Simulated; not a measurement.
## CaMn5S6 (Ca on 17 % of the Mn sites, one arrangement): unfolded bands

Aim: the bands of CaMn5S6 (Ca on 17 % of the Mn sites, one arrangement) unfolded onto the small cell's zone, to see what the second element does to them.

Method: DFT, PBE, plane-wave PAW, default files, scalar-relativistic.

The structure was built from a prototype and need not be the compound's stable phase.

In doubt: warnings of the run leave room for a lower electronic state, so energies may not be the lowest and differences between runs may mislead.

### 1. The structure

Symmetry: C2/m, No. 12, monoclinic system. Conventional cell: a = 6.453 Å, b = 11.176 Å, c = 6.453 Å, α = 90.00°, β = 109.47°, γ = 90.00°. Mn has 6 S at 2.53 to 2.66 Å nearest. Nearest to Mn lie 6 S at 2.62 to 2.63 Å. Nearest to Ca lie 6 S at 2.75 to 2.77 Å. Nearest to Mn lie 6 S at 2.49 to 2.65 Å. S has 5 Mn at 2.53 to 2.66 Å and 1 Ca at 2.75 Å nearest. Nearest to S lie 5 Mn at 2.49 to 2.63 Å and 1 Ca at 2.77 Å. It derives from MnS. How the cell was made: substitutional alloy; site: Mn; solute: Ca; fraction 0.1667; sites picked by the rule 'random', which a small cell need not show; lattice typed at the start. Farther neighbours and most contacts between anions are not listed.

### 2. Effective bands

The supercell folds the bands of 6 small cells together. Projecting each state on the small cell's wave vectors undoes that and gives the initial-state part of what angle-resolved photoemission maps, without matrix elements.

input.yaml reads:

```yaml
crystal:
  lattice:
    - [2.6343125, -2.6343125, -5.268625]
    - [2.6343125, 5.268625, 2.6343125]
    - [2.6343125, -2.6343125, 5.268625]
  atoms:
    - { symbol: Mn, position: [0.6687191266, 0.3374382532, 0.0], spin: 4.0 }
    - { symbol: Mn, position: [0.4999759333, -4.81334e-05, 0.5], spin: 4.0 }
    - { symbol: Ca, position: [0.8333333333, 0.6666666667, 0.5] }
    - { symbol: Mn, position: [-0.0020524599, -0.0041049199, 0.0], spin: 4.0 }
    - { symbol: Mn, position: [0.3333333333, 0.6666666667, 0.0], spin: 4.0 }
    - { symbol: Mn, position: [0.1666907334, 0.3333814668, 0.5], spin: 4.0 }
    - { symbol: S, position: [0.7470476678, 0.0169890498, 0.2422646518] }
    - { symbol: S, position: [0.5684627964, 0.6666666667, 0.7617121278] }
    - { symbol: S, position: [0.9196189989, 0.3163442835, 0.7577353482] }
    - { symbol: S, position: [0.0982038703, 0.6666666667, 0.2382878722] }
    - { symbol: S, position: [0.3967252846, 0.3163442835, 0.2422646518] }
    - { symbol: S, position: [0.269941382, 0.0169890498, 0.7577353482] }
magnetization:
  spin_polarized: true
kpoints:
  mp_grid: { grid: [4, 4, 4] }
scf:
  occupations: { method: fermi_dirac, width: 0.02 }
  n_extra_bands: 12
hamiltonian:
  xc: pbe
  pseudopotentials: { kind: paw }
output:
  forces: true
  stress: true
  efg: { contact_densities: true }
  dos:
    projected: true
    de: 0.05
    e_range: [-30, 12]
    method: { smearing: { sigma: 0.1, scheme: gaussian } }
  eigenstates:
    kpoints:
      - [0.0, 0.0, 0.0]
      - [-0.05, 0.1, -0.05]
      - [-0.1, 0.2, -0.1]
      - [-0.15, 0.3, -0.15]
      - [-0.2, 0.4, -0.2]
      - [-0.25, 0.5, -0.25]
      # [... 33 more points ...]
      - [-0.375, 0.125, -0.375]
      - [-0.4375, 0.0625, -0.4375]
    e_range: [-12.0, 8.0]
    unfold: { supercell_matrix: [[-2, 0, 1], [1, 0, 1], [0, 2, -1]] }
  write_density: true
  write_potential: true
  elf: true
  volumetric_format: npy
```

Run with:

```console
$ dft run input.yaml --threads 4 --pin off --max-ram 22528MiB --backend cpu --events-out ev --progress --plain --runs-dir out
```

Numbers of over 12 decimals in the logs are rounded to 6 here.

The log of the run:

```text
Warning: the band count 73 (scf.n_extra_bands) hosts the net moment |M| = 20.0000 μB (N_el = 121) but caps the reachable moment at 2·n_bands − N_el = 25.0000 μB, below the 85 bands that the automatic rule leaves for it — a moment growing past the seed, or the majority channel's smearing tail, pins there with fewer empty majority states than that count leaves; raise or omit scf.n_extra_bands unless the cap is intended
scf.n_extra_bands = 12 over 61 filled bands (N_el = 121.0): the run solves 73 bands
Engine: dft, aarch64-unknown-linux-gnu
Pseudopotentials: kind: paw
Pseudopotential: Mn, paw, valence charge 15, recommended cutoff 420 eV (normal), Mn.paw
Pseudopotential: Ca, paw, valence charge 10, recommended cutoff 420 eV (normal), Ca.paw
Pseudopotential: S, paw, valence charge 6, recommended cutoff 420 eV (normal), S.paw
Functional definition: PBE
  parameter kappa = 0.804
  parameter beta = 0.066725
  exchange = pbe_x(kappa = kappa, mu = beta*pi^2/3)
  correlation = pbe_c(beta = beta)
Crystal: 12 atoms, lattice volume = 219.373 Å³
Basis set: ecut = 420 eV, 4303 PW (Γ), exchange–correlation on 90×90×90 points (8 copies of the dense FFT grid, shifted against one another)
Bands: 73, of which v1, the nominal top of the filled ones, is band 61 counted from 1 (60 counted from 0)
Symmetry: 4 space group operations
Space group: C2/m (ITA 12), of the structure as read, at distance tolerance 6.0e-5 Å
Magnetic group: BNS 12.58 (UNI 65), of the structure as read, at distance tolerance 6.0e-5 Å
k-points: 24 of 64
Non-local potential: Mn, projectors of the file, l = 0: 3, l = 1: 2, l = 2: 3, l = 3: 1
Non-local potential: Ca, projectors of the file, l = 0: 3, l = 1: 2, l = 2: 2
Non-local potential: S, projectors of the file, l = 0: 2, l = 1: 2, l = 2: 2
PAW form: soft (Blöchl's): semilocal exchange-correlation on the pseudo side does not see the compensation charge
PAW one-centre angular grid: Mn, 590 points (default); XC on 64 Gauss nodes
PAW one-centre angular grid: Ca, 110 points (default); XC on 64 Gauss nodes
PAW one-centre angular grid: S, 110 points (default); XC on 64 Gauss nodes
Initial density: superposition of atomic densities (chi_scale 0.1, normalization cell, long waves kept (reshape's long-wave potential 0.02 eV rms))
Starting moments: Σ|m| = 20 μB on 5 of 12 sites
Initial wavefunctions: pseudopotential atomic-orbital guess
Functional: x = pbe(κ = 0.804, μ = 0.219515), c = pbe(β = 0.066725)
SCF iter   1: F=—  HF=-26732.405585 eV  |F-HF|=—  |Δ(HF+E_count)|=         —  Δρ=8.14e-2 (↑8.14e-2 ↓2.24e-2)  dr2=1.24e1  dr2_m=4.29e0  M=23.808 μB ∫|m|=23.808 μB  β_m=0.30  ethr=3.10e-3  ⟨swp⟩=6.9  Hψ=15238  notcnv=0
Mixer restart at iter 1: flushing history
preconditioner: auto → Kerker (q_TF=auto, 2.471 Å⁻¹)  [metal: Δε(μ)=0.005 eV  Ē_g=6.042 eV  σ=0.020 eV  W_gap=0.07  n_scr=58 (ndim 8)  ℏωp=21.4 eV  f_vac=0.000  D(μ)=6.92/eV (n_scr^D=58)]
spin=Collinear: Kerker preconditioning applied to the charge; magnetization (m = ρ↑ − ρ↓) channel mixes plain (no charge-response kernel on spin).
SCF iter   2: F=—  HF=-26732.076204 eV  |F-HF|=—  |Δ(HF+E_count)|=   3.29e-1  Δρ=4.42e-2 (↑4.42e-2 ↓1.80e-2)  dr2=4.23e0  dr2_m=1.56e0  M=23.778 μB ∫|m|=23.778 μB  β_m=0.47  ethr=3.10e-3  ⟨swp⟩=3.0  Hψ=7645  notcnv=0  defer=37
SCF iter   3: F=—  HF=-26732.176928 eV  |F-HF|=—  |Δ(HF+E_count)|=   1.01e-1  Δρ=9.44e-3 (↑9.44e-3 ↓6.80e-3)  dr2=5.87e-1  dr2_m=6.82e-2  M=23.867 μB ∫|m|=23.867 μB  β_m=0.60  ethr=3.10e-3  ⟨swp⟩=2.7  Hψ=6584  notcnv=0  defer=37
SCF iter   4: F=—  HF=-26732.118736 eV  |F-HF|=—  |Δ(HF+E_count)|=   5.82e-2  Δρ=3.37e-3 (↑3.37e-3 ↓2.35e-3)  dr2=9.34e-2  dr2_m=2.83e-3  M=23.997 μB ∫|m|=23.997 μB  β_m=0.80  ethr=4.85e-4  ⟨swp⟩=2.8  Hψ=6913  notcnv=0  defer=36
SCF iter   5: F=—  HF=-26732.113231 eV  |F-HF|=—  |Δ(HF+E_count)|=         —  Δρ=9.41e-4 (↑9.41e-4 ↓6.63e-4)  dr2=5.82e-3  dr2_m=2.60e-4  M=24.080 μB ∫|m|=24.080 μB  β_m=0.80  ethr=7.72e-5  ⟨swp⟩=2.7  Hψ=6064  notcnv=0  defer=36
Mixer restart at iter 5: flushing history
SCF iter   6: F=—  HF=-26732.114509 eV  |F-HF|=—  |Δ(HF+E_count)|=   1.28e-3  Δρ=6.76e-4 (↑6.76e-4 ↓4.04e-4)  dr2=2.30e-3  dr2_m=1.41e-4  M=24.055 μB ∫|m|=24.055 μB  β_m=0.74  ethr=4.81e-6  ⟨swp⟩=2.3  Hψ=7141  notcnv=0  defer=36
SCF iter   7: F=—  HF=-26732.114871 eV  |F-HF|=—  |Δ(HF+E_count)|=   3.62e-4  Δρ=3.14e-4 (↑3.14e-4 ↓3.13e-4)  dr2=9.46e-4  dr2_m=6.58e-5  M=24.045 μB ∫|m|=24.045 μB  β_m=0.83  ethr=1.90e-6  ⟨swp⟩=2.2  Hψ=6711  notcnv=0  defer=36
SCF iter   8: F=—  HF=-26732.115122 eV  |F-HF|=—  |Δ(HF+E_count)|=   2.51e-4  Δρ=1.44e-4 (↑1.44e-4 ↓1.24e-4)  dr2=1.98e-4  dr2_m=1.62e-5  M=24.034 μB ∫|m|=24.034 μB  β_m=0.92  ethr=7.81e-7  ⟨swp⟩=2.0  Hψ=5521  notcnv=0  defer=36
SCF iter   9: F=—  HF=-26732.115132 eV  |F-HF|=—  |Δ(HF+E_count)|=   9.99e-6  Δρ=6.91e-5 (↑6.91e-5 ↓6.80e-5)  dr2=4.03e-5  dr2_m=6.06e-6  M=24.035 μB ∫|m|=24.035 μB  β_m=0.89  ethr=1.63e-7  ⟨swp⟩=2.0  Hψ=5065  notcnv=0  defer=36
SCF iter  10: F=—  HF=-26732.115128 eV  |F-HF|=—  |Δ(HF+E_count)|=   4.02e-6  Δρ=3.74e-5 (↑2.73e-5 ↓3.74e-5)  dr2=8.86e-6  dr2_m=8.18e-7  M=24.033 μB ∫|m|=24.033 μB  β_m=0.94  ethr=3.33e-8  ⟨swp⟩=2.0  Hψ=4990  notcnv=0  defer=36
SCF iter  11: F=—  HF=-26732.115128 eV  |F-HF|=—  |Δ(HF+E_count)|=   4.63e-7  Δρ=2.84e-5 (↑2.84e-5 ↓1.03e-5)  dr2=1.89e-6  dr2_m=3.70e-7  M=24.034 μB ∫|m|=24.034 μB  β_m=0.80  ethr=7.33e-9  ⟨swp⟩=2.0  Hψ=5884  notcnv=0  defer=36
SCF iter  12: F=—  HF=-26732.115128 eV  |F-HF|=—  |Δ(HF+E_count)|=   5.99e-7  Δρ=3.53e-6 (↑3.53e-6 ↓2.34e-6)  dr2=6.53e-8  dr2_m=4.07e-9  M=24.034 μB ∫|m|=24.034 μB  β_m=0.90  ethr=1.56e-9  ⟨swp⟩=2.0  Hψ=6085  notcnv=0  defer=36
SCF iter  13: F=-26732.115128 eV  HF=-26732.115128 eV  |F-HF|=3.92e-8  |Δ(HF+E_count)|=   3.65e-8  Δρ=3.22e-6 (↑3.22e-6 ↓1.60e-6)  dr2=4.64e-8  dr2_m=2.03e-9  M=24.034 μB ∫|m|=24.034 μB  ethr=5.40e-11  ⟨swp⟩=8.0  Hψ=23308  notcnv=0
SCF 1 converged in 13 iterations: F = -26732.115128 eV  dr2 = 4.64e-8
  greatest PAW one-centre occupation: 1.003 electrons in one spin orbital (limit 2), on the Mn atom at site 4 (counted from 0), in its partial waves of l = 1
WARN: an SCF from ferrimagnetic starting moments (4.33, -4.32, 0.00, 4.33, 4.32, -4.32, 0.00, 0.00, 0.00, 0.00, 0.00, 0.00 Bohr magnetons, atom by atom) was not made, by what the run has read of turns of its moments that order reads lower: the deck asks for what bars it, or types moments that do (magnetization.spin_polarized, in the input reference, names some of the keys), or the run goes by scf.lower_state_search: light, the default, which as a rule tries one only behind a close that has lost an order of both signs, or on which an open d or half-filled 4f shell of a PAW file has lost a moment that was set nearer to Hund's than to what is left; [rest of the remark cut]
NSCF: frozen V_eff on 41 k-points
SCF converged after 13 iterations
Magnetization: 24.0339 μB (72.5169 up, 48.4831 down)
Absolute magnetization: 24.0341 μB (∫|ρ↑−ρ↓|, with the PAW one-centre terms)
Spin contamination: 0.1392 ħ² per cell (⟨S²⟩ above its minimum at these occupations)
Per-site moments (μB) at R_I (Å): [(4.202267, 1.044840), (4.253280, 1.079705), (0.032225, 1.135239), (4.202267, 1.044840), (4.172410, 1.028893), (4.253280, 1.079705), (0.145001, 1.044840), (0.134481, 1.028893), (0.145001, 1.044840), (0.134481, 1.028893), (0.145001, 1.044840), (0.145001, 1.044840)]
Free energy (F): -26732.115128 eV
Harris-Foulkes:  -26732.115128 eV  (|F-HF|=3.92e-8)
Internal energy: -26732.107699 eV  (E = F + TS)
E sigma→0 (E₀):  -26732.111413 eV
Entropy (-TS):   -0.007429 eV (-0.619 meV/atom)
Fermi energy:    9.911805 eV
--- Per-component energies (eV) ---
  E_band       = -1621.476299
  E_kinetic    = 2418.068999
  E_local      = -13384.022316  (includes V_loc(G=0)·N_el)
  E_nonlocal   = 1496.933397
  E_hartree    = 5448.525913
  E_xc         = -1276.728179
  E_vxc        = -1407.781773  (∫ρ·V_xc dr)
  E_paw        = -10996.325943  (= ΣΔE_a)
  E_vpaw       = -1641.753157  (= ΣTr[D̂ρ^β])
  E_aug_tail   = -0.000044  (compensation charges beyond the density's cutoff)
  E_ewald      = -10438.559527
  E_smearing   = -0.007429  (= −TS)
  E_closure    = 0.000000  (closes the sum)
  Σ components = -26732.115128   (vs F -26732.115128, Δ=0.00e0)
--- Forces (eV/Å), atoms counted from 1 ---
  atom   1  Mn    -0.00050665    -0.00050665    -0.00000000
  atom   2  Mn     0.03769006     0.03769006    -0.00000000
  atom   3  Ca     0.00000000     0.00000000     0.00000000
  atom   4  Mn     0.00050665     0.00050665     0.00000000
  atom   5  Mn     0.00000000    -0.00000000     0.00000000
  atom   6  Mn    -0.03769006    -0.03769006     0.00000000
  atom   7  S      0.03230678    -0.03408357     0.01372978
  atom   8  S      0.02586615    -0.02586615    -0.14442679
  atom   9  S     -0.03230678     0.03408357    -0.01372978
  atom  10  S     -0.02586615     0.02586615     0.14442679
  atom  11  S      0.03408357    -0.03230678     0.01372978
  atom  12  S     -0.03408357     0.03230678    -0.01372978
  max |Σ_I F_I| component: 6.94e-18 eV/Å
--- Stress (GPa, compression-positive) ---
       -0.594003       0.033753      -0.019452
        0.033753      -0.594003       0.019452
       -0.019452       0.019452      -0.388752
  P = ⅓ Tr σ = -0.5256 GPa (-5.256 kbar)
--- PAW observables at the nuclei: V_zz in 10²¹ V/m², potentials from the cell's mean, atoms counted from 1 ---
  atom   1  Mn V_zz =    +1.776667   η = 0.0326   by run symmetry: allowed
            electrostatic potential = -3028.577641 V   contact ρ = 87781.835640 e/Å³   contact ρ_s (e/Å³): all electrons -1.402562, valence +7.532801
  atom   2  Mn V_zz =    -0.327776   η = 0.2453   by run symmetry: allowed
            electrostatic potential = -3028.440243 V   contact ρ = 87782.026086 e/Å³   contact ρ_s (e/Å³): all electrons -0.938610, valence +7.985484
  atom   3  Ca V_zz =    +0.399417   η = 0.4804   by run symmetry: allowed
            electrostatic potential = -2216.276754 V   contact ρ = 41253.768749 e/Å³   contact ρ_s (e/Å³): all electrons +0.706757, valence +0.733406
  atom   4  Mn V_zz =    +1.776667   η = 0.0326   by run symmetry: allowed
            electrostatic potential = -3028.577641 V   contact ρ = 87781.835640 e/Å³   contact ρ_s (e/Å³): all electrons -1.402562, valence +7.532801
  atom   5  Mn V_zz =    -4.095372   η = 0.0903   by run symmetry: allowed
            electrostatic potential = -3028.580769 V   contact ρ = 87782.211096 e/Å³   contact ρ_s (e/Å³): all electrons -1.310820, valence +7.608152
  atom   6  Mn V_zz =    -0.327776   η = 0.2453   by run symmetry: allowed
            electrostatic potential = -3028.440243 V   contact ρ = 87782.026086 e/Å³   contact ρ_s (e/Å³): all electrons -0.938610, valence +7.985484
  atom   7  S  V_zz =    -2.978877   η = 0.1185   by run symmetry: allowed
            electrostatic potential = -1635.231686 V   contact ρ = 19766.433786 e/Å³   contact ρ_s (e/Å³): all electrons +2.696550, valence +2.699241
  atom   8  S  V_zz =    -3.004848   η = 0.4470   by run symmetry: allowed
            electrostatic potential = -1635.150465 V   contact ρ = 19766.286361 e/Å³   contact ρ_s (e/Å³): all electrons +2.636813, valence +2.638384
  atom   9  S  V_zz =    -2.978877   η = 0.1185   by run symmetry: allowed
            electrostatic potential = -1635.231686 V   contact ρ = 19766.433786 e/Å³   contact ρ_s (e/Å³): all electrons +2.696550, valence +2.699241
  atom  10  S  V_zz =    -3.004848   η = 0.4470   by run symmetry: allowed
            electrostatic potential = -1635.150465 V   contact ρ = 19766.286361 e/Å³   contact ρ_s (e/Å³): all electrons +2.636813, valence +2.638384
  atom  11  S  V_zz =    -2.978877   η = 0.1185   by run symmetry: allowed
            electrostatic potential = -1635.231686 V   contact ρ = 19766.433786 e/Å³   contact ρ_s (e/Å³): all electrons +2.696550, valence +2.699241
  atom  12  S  V_zz =    -2.978877   η = 0.1185   by run symmetry: allowed
            electrostatic potential = -1635.231686 V   contact ρ = 19766.433786 e/Å³   contact ρ_s (e/Å³): all electrons +2.696550, valence +2.699241
--- Band table (eV; the first three rows and the last of 48) ---
  k-point 0 ↑: bands = [... 57 lower, 7.3250, 7.3451, 7.4603, 7.5223, 7.5245, 7.6401, 8.0333, 8.1006, ... 8 higher]
  k-point 1 ↑: bands = [... 57 lower, 7.2683, 7.3386, 7.4124, 7.4682, 7.5004, 7.5409, 7.9441, 8.0293, ... 8 higher]
  k-point 2 ↑: bands = [... 57 lower, 7.1780, 7.3218, 7.3898, 7.4170, 7.4430, 7.4649, 7.8702, 7.9961, ... 8 higher]
  k-point 23 ↓: bands = [... 57 lower, 11.1180, 11.2467, 11.2840, 11.3183, 11.4113, 11.4216, 11.4465, 11.5066, ... 8 higher]
```

Elapsed: 39 s, on 4 threads of Arm Neoverse V2, shared host; peak memory 1.1 GiB; 2.4 min of CPU time.

Numbers from this step:

```yaml
free_energy: -26732.1151 eV
energy_at_zero_smearing: -26732.1114 eV
smearing_term_ts: 0.007429 eV
fermi_energy: 9.912 eV
magnetization: 24.03 μB
absolute_magnetization: 24.03 μB
symmetry_operations: 4
pressure: -0.5256 GPa
zero_of_energy: Fermi level
share_of_occupied_states_in_no_projected_shell: 0.0129 of the occupied states in the window
dos_at_the_fermi_level: 5.275 states/eV/cell
```

A(k,E), total, spin up over k along the path and E. Zero: Fermi level.

Ten even steps from '0' (0.00 eV⁻¹) to '9' (4.10 eV⁻¹), each cell a mean:
```
001000000110001210142000211000
222110001111001132520000111000
987742112321233468300000122221
222257544455543322322333346654
754334787766555467556655666788
799877874211123897952111110027
012233233210013310142100000133
112100113333453211134433332241
001200001333312000012244446610
000132233442121000001000022333
000001110012210000001100120001
000000000000000000000222200000
000000000000000000000011000000
000000000000000000000000000000
000000000000000000000000000000
000000000000000000000000000000
000000000000000000000000000000
000000000000000000000000000000
000000000000000000000000000000
000000000000000000000000000000
000000000000000000000000000000
000000000000000000000000000000
```
Columns: k along the path (Å⁻¹) from 0 to 5.35 (not evenly spaced); rows upwards: E (eV) from -11.7 to -0.665.

A(k,E), total, spin dn over k along the path and E. Zero: Fermi level.

Ten even steps from '0' (0.00 eV⁻¹) to '9' (3.36 eV⁻¹), each cell a mean:
```
000000110000000000000000000001
720000000000000026100000000000
784000000000000397910000000000
035731000000003620372000000000
002267763221145100126632100026
002001234333341200031367531253
001200001111312000010001334420
000210000333111000001000026400
000033112453220000002000022321
000001332112200000000200120023
000000000000000000000133200000
000000000000000000000000000000
000000000000000000000000000000
000000000000000000000000000000
000000000000000000000000000000
000000000000000000000000000000
000000000000000000000000000000
000000000000000000000000000000
000000000000000000000000000000
000000000000000000000000000000
000000000000000000000000000000
000000000000000000000000000000
```
Columns: k along the path (Å⁻¹) from 0 to 5.35 (not evenly spaced); rows upwards: E (eV) from -11.7 to -0.665.

Peaks of A(k,E) at the labelled points: for each region the eleven nearest the zero at most, each over 6 % of that point's highest, and the highest may be left out; weight and spread sum the levels within three half widths or 0.3 eV, so near peaks share levels. Peaks of the spectral function:

| point | weight on | E (eV) | A (1/eV) | weight near the peak | rms spread of levels (eV) |
| --- | --- | --- | --- | --- | --- |
| Γ | total | -4.26 | 0.822 | 0.326 | 0.118 |
| Γ | total | -3.2 | 7.733 | 3.321 | 0.102 |
| Γ | total | -1.78 | 8.586 | 5.549 | 0.119 |
| Γ | total | -1.58 | 11.21 | 5.549 | 0.119 |
| X | total | -3.78 | 1.902 | 0.584 | 0.118 |
| X | total | -3.28 | 6.816 | 3.016 | 0.101 |
| X | total | -3.12 | 5.843 | 4.312 | 0.167 |
| X | total | -2.94 | 6.875 | 3.823 | 0.145 |
| X | total | -1.86 | 1.37 | 0.346 | 0.028 |
| X | total | -1.16 | 0.79 | 0.192 | 0.015 |
| U | total | -3.18 | 4.115 | 1.951 | 0.123 |
| U | total | -2.94 | 3.763 | 3.07 | 0.198 |
| U | total | -2.76 | 4.061 | 2.215 | 0.139 |
| U | total | -2.48 | 2.498 | 1.227 | 0.108 |
| U | total | -1.8 | 1.559 | 0.937 | 0.177 |
| U | total | -1.52 | 1.762 | 0.849 | 0.147 |
| U | total | -0.82 | 0.884 | 0.425 | 0.15 |
| K | total | -2.54 | 3.581 | 2.117 | 0.189 |
| K | total | -2.28 | 2.46 | 1.381 | 0.126 |
| K | total | -1.96 | 1.237 | 0.346 | 0.089 |
| K | total | -1.44 | 0.815 | 0.188 | 0.089 |
| K | total | -1.12 | 1.348 | 0.362 | 0 |
| K | total | -0.78 | 0.546 | 0.255 | 0.108 |
| K | total | -0.56 | 0.733 | 0.255 | 0.108 |
| L | total | -6.72 | 3.046 | 0.928 | 0 |
| L | total | -6.08 | 3.114 | 0.948 | 0.02 |
| L | total | -4.72 | 4.891 | 1.698 | 0.064 |
| L | total | -4.04 | 0.598 | 0.213 | 0.205 |
| L | total | -3.22 | 6.004 | 2.391 | 0.119 |
| L | total | -2.74 | 3.955 | 2.001 | 0.132 |
| W | total | -4.52 | 6.437 | 2.677 | 0.133 |
| W | total | -3.96 | 2.905 | 1.086 | 0.106 |
| W | total | -3.36 | 0.862 | 0.231 | 0.16 |
| W | total | -2.62 | 5.907 | 2.931 | 0.13 |
| W | total | -1.82 | 1.469 | 0.571 | 0.126 |
| W | total | -1.16 | 0.538 | 0.126 | 0.028 |
| W | total | -0.68 | 0.75 | 0.217 | 0.034 |

(Part 1 of 2 ends here.)

[Logs are printed without paths, hosts, clocks, repeated set-up lines and the standing remarks that a program may print on its own settings, such as how far it seeks lower states.]

[Hosts, paths, dates, database ids (printed as entryN), source tags and the programs' standing remarks are cut or masked in the printed files.]

[Maps of the electrostatic potential energy from the program leave out the sawtooth potential of an applied field or a dipole correction, so their vacuum need not be flat; work functions include it.]
